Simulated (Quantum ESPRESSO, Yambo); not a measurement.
Two runs on P (buckled honeycomb monolayer).

The cell holds 2 atoms: 2 P. Its edges and angles: a = 3.283 Å, b = 3.283 Å, c = 14.000 Å, α = 90.0°, β = 90.0°, γ = 120.0°. Vacuum lies along c.

```xyz
2
Lattice="3.2833 0.0000 0.0000 -1.6417 2.8434 0.0000 0.0000 0.0000 14.0000" Properties=species:S:1:pos:R:3
P     0.0000    1.8956    6.3791
P     1.6417    0.9478    7.6209
```

The structure was relaxed with PBE. The runs that relaxed it are not among those shown.

The first (Yambo, G0W0 on PBE, norm-conserving files, 6×6×1 mesh, 66 bands, screening to 129.3 eV, Godby-Needs plasmon pole) moved the gap on the mesh from 1.93 eV to 3.33 eV.

What gap does the second give (Yambo, evGW on PBE, norm-conserving files, 6×6×1 mesh, 66 bands, screening to 129.3 eV, Godby-Needs plasmon pole, carried to self-consistency)?

3.92 eV, that is +0.59 eV from the first. Updating W too weakens the screening and widens the gap further.

Wall times in the study that this comes from, which may hold more runs than are used here (PBE, P, 2 atoms, cutoff 36 Ry), all on 4 MPI ranks of Arm Neoverse V1, shared host:

| program | run | k-mesh | bands | runs | wall time |
| --- | --- | --- | --- | --- | --- |
| Quantum ESPRESSO's pw.x | SCF | 12×12×1 | – | 1 | 3.5 s |
| Quantum ESPRESSO's pw.x | states at fixed density | 6×6×1 | 66 | 1 | 4.4 s |

Each time is that of one step. Some steps read the files of earlier runs, which need not all be listed here.

[Paths, hosts, dates, memory and timing lines, banners, echoed tables and standing remarks are left out of the program output.]

[Logs are printed without paths, hosts, clocks, repeated set-up lines and the standing remarks that a program may print on its own settings, such as how far it seeks lower states.]

[Runs of the session that timed out or met a known fault of the program may be left out.]

[Hosts, paths, dates, database ids (printed as entryN), source tags and the programs' standing remarks are cut or masked in the printed files.]

[This study's Quantum ESPRESSO runs used version 7.5.]
